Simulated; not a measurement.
# AgI (model cell, started as NiAs type): phonon inputs changed, part 3 of 3

Aim: a phonon run on AgI (model cell, started as NiAs type) at the usual settings, then tests of other inputs against it.

DFT PBEsol, scalar-relativistic, plane waves, PAW; PAW set soft_1.

So far, highest frequency on the path or at a solved wavevector (cm⁻¹): step 3 (phonons on a q mesh) 115.

The structure was built from a prototype and need not be the compound's stable phase.

## (6) Test: Fermi-Dirac smearing 0.025 eV

The change under test: Fermi-Dirac smearing 0.025 eV. Smearing changes how the states near the Fermi level or the gap screen a displacement. Against the base run the input also has a 2×2×2 q mesh and no typed dielectric and Born tensors.

Contents of input.yaml:

```yaml
crystal:
  lattice:
    - [4.4190665194, -2.7759e-06, 0.0]
    - [-2.2095308556, 3.8270252548, 0.0]
    - [0.0, 0.0, 6.4111453525]
  atoms:
    - { symbol: Ag, position: [0.0, 0.0, 0.0] }
    - { symbol: Ag, position: [0.0, 0.0, 0.5] }
    - { symbol: I, position: [0.3333333333, 0.6666666667, 0.25] }
    - { symbol: I, position: [0.6666666667, 0.3333333333, 0.75] }
kpoints:
  mp_grid: { grid: [6, 6, 4] }
hamiltonian:
  xc: pbesol
  pseudopotentials: { kind: paw, paw: { folder: soft_1 }, xc_functional: pbe }
scf:
  occupations: { method: fermi_dirac, width: 0.025 }
output:
  eigenvalues: true
phonons:
  method: dfpt
  qmesh: [2, 2, 2]
  temperatures: { t_max: 1000, t_step: 50 }
  qpath:
    path:
      - [[0.0, 0.0, 0.0], [0.5, 0.0, 0.0], [0.33333333, 0.33333333, 0.0], [0.0, 0.0, 0.0], [0.0, 0.0, 0.5], [0.5, 0.0, 0.5], [0.33333333, 0.33333333, 0.5], [0.0, 0.0, 0.5]]
      - [[0.5, 0.0, 0.5], [0.5, 0.0, 0.0]]
      - [[0.33333333, 0.33333333, 0.5], [0.33333333, 0.33333333, 0.0]]
    npoints: 10
```

Launch:

```bash
$ dft run input.yaml --threads 4 --pin off --max-ram 10240MiB --backend cpu --events-out ev --progress --plain --runs-dir out
```

Numbers of over 12 decimals in the logs are rounded to 6 here.

The program printed:

```text
[...]
Crystal: 4 atoms, lattice volume = 108.424 Å³
Basis set: ecut = 420 eV, 2151 PW (Γ), exchange–correlation on 60×60×96 points (8 copies of the dense FFT grid, shifted against one another)
Bands: 44, of which v1, the nominal top of the filled ones, is band 36 counted from 1 (35 counted from 0)
Symmetry: 24 space group operations
k-points: 21 of 144
[...]
SCF iter   1: F=—  HF=-29911.440462 eV  |F-HF|=—  |Δ(HF+E_count)|=         —  Δρ=5.04e-2  dr2=4.57e0  ethr=3.10e-3  ⟨swp⟩=8.3  Hψ=3868  notcnv=0
[...]
SCF iter  12: F=-29909.926347 eV  HF=-29909.926347 eV  |F-HF|=7.28e-12  |Δ(HF+E_count)|=  3.64e-12  Δρ=2.96e-8  dr2=8.87e-13  ethr=1.00e-12  ⟨swp⟩=6.0  Hψ=3829  notcnv=0
SCF 1 converged in 12 iterations: F = -29909.926347 eV  dr2 = 8.87e-13
[...]
SCF iter   1: F=—  HF=-29909.926353 eV  |F-HF|=—  |Δ(HF+E_count)|=         —  Δρ=1.42e-6  dr2=2.19e-9  ethr=4.66e-7  ⟨swp⟩=3.2  Hψ=6495  notcnv=0
eigensolver tolerance schedule: the retry pair's looser diagonalisation over-reported the residual by 153493.27 of it (diagonalisation noise at an unbounded share of the residual, at the tolerance the schedule requests for it); recorded, not acted on — ethr = c·dr2/N_el stays at c = 1.0e-1
[...]
SCF iter   2: F=—  HF=-29909.926347 eV  |F-HF|=—  |Δ(HF+E_count)|=   6.25e-6  Δρ=7.29e-7  dr2=5.07e-10  ethr=3.04e-12  ⟨swp⟩=4.0  Hψ=2457  notcnv=0
[...]
SCF iter   7: F=-29909.926347 eV  HF=-29909.926347 eV  |F-HF|=3.64e-12  |Δ(HF+E_count)|=  3.64e-12  Δρ=7.89e-8  dr2=6.84e-12  ethr=1.00e-12  ⟨swp⟩=2.4  Hψ=2500  notcnv=0
SCF 2 converged in 7 iterations: F = -29909.926347 eV  dr2 = 6.84e-12
k-points: 47 of 144 (irreducible under 2 space group operations, time reversal used)
[...]
SCF iter   4: F=-29909.926347 eV  HF=-29909.926347 eV  |F-HF|=4.00e-11  |Δ(HF+E_count)|=  2.18e-11  Δρ=2.55e-7  dr2=8.34e-11  ethr=1.00e-12  ⟨swp⟩=12.3  Hψ=8706  notcnv=0
SCF 3 converged in 4 iterations: F = -29909.926347 eV  dr2 = 8.34e-11
[...]
Bands: 37, of which v1, the nominal top of the filled ones, is band 36 counted from 1 (35 counted from 0)
k-points: 60 of 384 (irreducible under 8 space group operations)
[...]
Eigensolver: Dense (60 Hₖ)
SCF iter   1: F=—  HF=-29909.821565 eV  |F-HF|=—  |Δ(HF+E_count)|=         —  Δρ=3.54e-4  dr2=5.50e-5  ethr=1.00e-1
[...]
SCF iter   5: F=-29909.821588 eV  HF=-29909.821588 eV  |F-HF|=1.30e-8  |Δ(HF+E_count)|=   1.04e-7  Δρ=3.20e-6  dr2=2.17e-8  ethr=2.34e-10
SCF 1 converged in 5 iterations: F = -29909.821588 eV  dr2 = 2.17e-8
[...]
SCF converged after 12 iterations
Free energy (F): -29909.926347 eV
[...]
Internal energy: -29909.926347 eV  (E = F + TS)
E sigma→0 (E₀):  -29909.926347 eV
Entropy (-TS):   -0.000000 eV (-0.000 meV/atom)
Fermi energy:    10.446335 eV
[...]
--- Band table (eV; the first three rows and the last of 21) ---
  k-point 0: bands = [... 32 lower, 8.3613, 9.1105, 9.9299, 9.9299, 10.7622, 12.6388, 15.3303, 15.3303, ... 4 higher]
  k-point 1: bands = [... 32 lower, 8.7419, 8.7419, 9.7845, 9.7845, 11.7351, 12.8406, 15.3875, 15.3875, ... 4 higher]
  k-point 2: bands = [... 32 lower, 9.3541, 9.3541, 9.3541, 9.3541, 12.7561, 12.7561, 15.7408, 15.7408, ... 4 higher]
  k-point 20: bands = [... 32 lower, 7.4315, 7.4315, 10.0086, 10.0086, 13.6776, 13.6776, 14.4958, 14.4958, ... 4 higher]
[...]
ASR residual: 1.086e-4 → 0.000e0 eV/Å²; symmetrization residual: 4.401e-5 eV/Å²
  ASR residual per site (eV/Å²): 1.09e-4 1.09e-4 4.87e-5 4.87e-5
[...]
Unit cell's response to a homogeneous field: 3 representative field directions (Σ response iterations 15)
  ε∞ (high-frequency dielectric tensor):
        8.360019     0.000000     0.000000
        0.000000     8.360019     0.000000
        0.000000     0.000000     8.280566
  ε⁰ (static dielectric tensor): not given — the deck does not say what the cell's rigid motions are, and on a molecule in a box or a wire the rigid rotations would enter the sum over the modes at Γ. For a crystal or a slab, whose only rigid motions are the translations, set phonons.rigid_motions: translations.
  Born effective charges Z* (e; rows j = field, columns β = displacement):
    site 0:
         1.69830    0.00000   -0.00000
         0.00000    1.69830    0.00000
        -0.00000   -0.00000    1.61190
    site 1:
         1.69830    0.00000    0.00000
         0.00000    1.69830   -0.00000
         0.00000    0.00000    1.61190
    site 2:
        -1.69830   -0.00000   -0.00000
        -0.00000   -1.69830    0.00000
         0.00000    0.00000   -1.61190
    site 3:
        -1.69830   -0.00000   -0.00000
        -0.00000   -1.69830    0.00000
         0.00000    0.00000   -1.61190
  Z* charge neutrality: 1.810e-2 e pre-enforcement
  solved inside a basis spanned on the 6×6×4 k-mesh, on 8×8×6 k-points, its susceptibility summed on 12×12×8: ε∞ is read to err by 4.3e-2, Z* by 2.8e-2 e; Z* is corrected for what the basis lacks
  optical modes at Γ without the LO–TO term, one row a degenerate level:
      ω (cm⁻¹)  modes    IR ((D/Å)²/amu)
         27.14      1             2.0561
         50.03      2             0.0000
         64.81      2             0.0000
         64.89      1             0.0000
         69.55      2             4.5649
        109.88      1             0.0000
  optical modes at Γ + LO–TO along q̂ = [1.0000, 0.0000, 0.0000]:
      ω (cm⁻¹)  modes    IR ((D/Å)²/amu)
         27.14      1             2.0561
         50.03      2             0.0000
         64.81      2             0.0000
         64.89      1             0.0000
         69.55      1             2.2824
        101.03      1             2.2824
        109.88      1             0.0000
  optical modes at Γ + LO–TO along q̂ = [0.0000, 1.0000, 0.0000]:
      ω (cm⁻¹)  modes    IR ((D/Å)²/amu)
         27.14      1             2.0561
         50.03      2             0.0000
         64.81      2             0.0000
         64.89      1             0.0000
         69.55      1             2.2824
        101.03      1             2.2824
        109.88      1             0.0000
  optical modes at Γ + LO–TO along q̂ = [0.0000, 0.0000, 1.0000]:
      ω (cm⁻¹)  modes    IR ((D/Å)²/amu)
         50.03      2             0.0000
         64.81      2             0.0000
         64.89      1             0.0000
         69.55      2             4.5649
         74.97      1             2.0561
        109.88      1             0.0000
--- Phonons (arbitrary-q DFPT): 4 irreducible q on the 2×2×2 mesh ---
[...]
interpolated dispersion: 94 rows × 12 modes
[...]
```

The job ended after 3.3 min (4 threads of Arm Neoverse V2, shared host; peak memory 1.3 GiB; 13 min of CPU time).

Numbers from this step:

```
sum-rule residual before enforcement                    : 1.09e-4 eV/Å²
miss of the charge sum rule                             : 0.01810 e
estimated error of the dielectric tensor                : 0.04256
estimated error of the Born charges                     : 0.02824 e
lowest frequency on the path                            : -43.72 cm⁻¹
highest frequency on the path or at a solved wavevector : 114.2 cm⁻¹
lowest optical zone-centre mode                         : 27.14 cm⁻¹
mean high-frequency dielectric constant                 : 8.334
largest Born charge (third of the trace)                : 1.669 e
lowest mode on the q mesh (acoustic modes at Γ apart)   : -20.87 cm⁻¹
```

Frequencies (cm⁻¹) solved at each irreducible wavevector; negative means imaginary. Frequencies by wavevector, by row:

```tsv
q in reciprocal lattice units	star	mode 1	mode 2	mode 3	mode 4	mode 10	mode 11	mode 12
0 0 0	1	0	0	0	27.1	69.5	69.5	109.9
0 0 -0.5	1	27.5	27.5	27.5	27.5	70	91.9	91.9
0 -0.5 0	3	-20.9	26.9	28.2	42.8	97	104.5	106.2
0 -0.5 -0.5	3	13.8	13.8	37.1	37.1	81.7	113.2	113.2
```

Without the LO-TO term. Patterns of degenerate modes are one choice out of their space. The modes at Γ (shares of kinetic energy by element, %):

```tsv
mode	frequency (cm⁻¹)	symmetry	Ag %	I %
1	0.0	acoustic	46	54
2	0.0	acoustic	46	54
3	0.0	acoustic	46	54
4	27.1	A2u	54	46
5	50.0	E2u	100	0
6	50.0	E2u	100	0
7	64.8	E2g	0	100
8	64.8	E2g	0	100
9	64.9	B2u	100	0
10	69.5	E1u	54	46
11	69.5	E1u	54	46
12	109.9	B1g	0	100
```

With Fermi-Dirac smearing 0.025 eV the modes at Γ move by less than 0.1 cm⁻¹. The gap is many times the width, so the smearing changes the occupations by next to nothing.

## (7) Outcome

* highest optical mode at the zone centre (no LO-TO term), base: 110 cm⁻¹
* lowest optical zone-centre mode, base: 27.1 cm⁻¹
* highest optical mode at the zone centre (no LO-TO term), a typed displacement of 0.01 Å: 110 cm⁻¹
* lowest optical zone-centre mode, a typed displacement of 0.01 Å: 27.2 cm⁻¹
* highest optical mode at the zone centre (no LO-TO term), Fermi-Dirac smearing 0.025 eV: 110 cm⁻¹
* lowest optical zone-centre mode, Fermi-Dirac smearing 0.025 eV: 27.1 cm⁻¹

What this shows: Of the tests that ran, the largest move (102.3 cm⁻¹) comes with a larger cell. With a larger cell the modes at Γ move by up to 102.3 cm⁻¹, and the result is not to be trusted. With finite displacements and a typed displacement of 0.01 Å in place of linear response, the modes at Γ move by less than 0.1 cm⁻¹. With Fermi-Dirac smearing 0.025 eV the modes at Γ move by less than 0.1 cm⁻¹. The gap is many times the width, so the smearing changes the occupations by next to nothing. The base run itself has imaginary modes: it ran to its end, but the structure is not a minimum. With the field response the log warns that the k mesh is coarse for the force constants too, so the frequencies may not be converged. The program warns that the interpolation holds no quadrupole term, so branches close to Γ can be off in this crystal. Spin-orbit coupling is left out, which can matter for the heavy elements here. The PAW files were made for PBE and serve the other functionals too. The starting cell was built on a prototype and not taken from a measurement, so the phase need not exist. These are harmonic frequencies at zero temperature: anharmonic shifts, linewidths and thermal expansion are left out.

[Logs are printed without paths, hosts, clocks, repeated set-up lines and the standing remarks that a program may print on its own settings, such as how far it seeks lower states.]

[Hosts, paths, dates, database ids (printed as entryN), source tags and the programs' standing remarks are cut or masked in the printed files.]
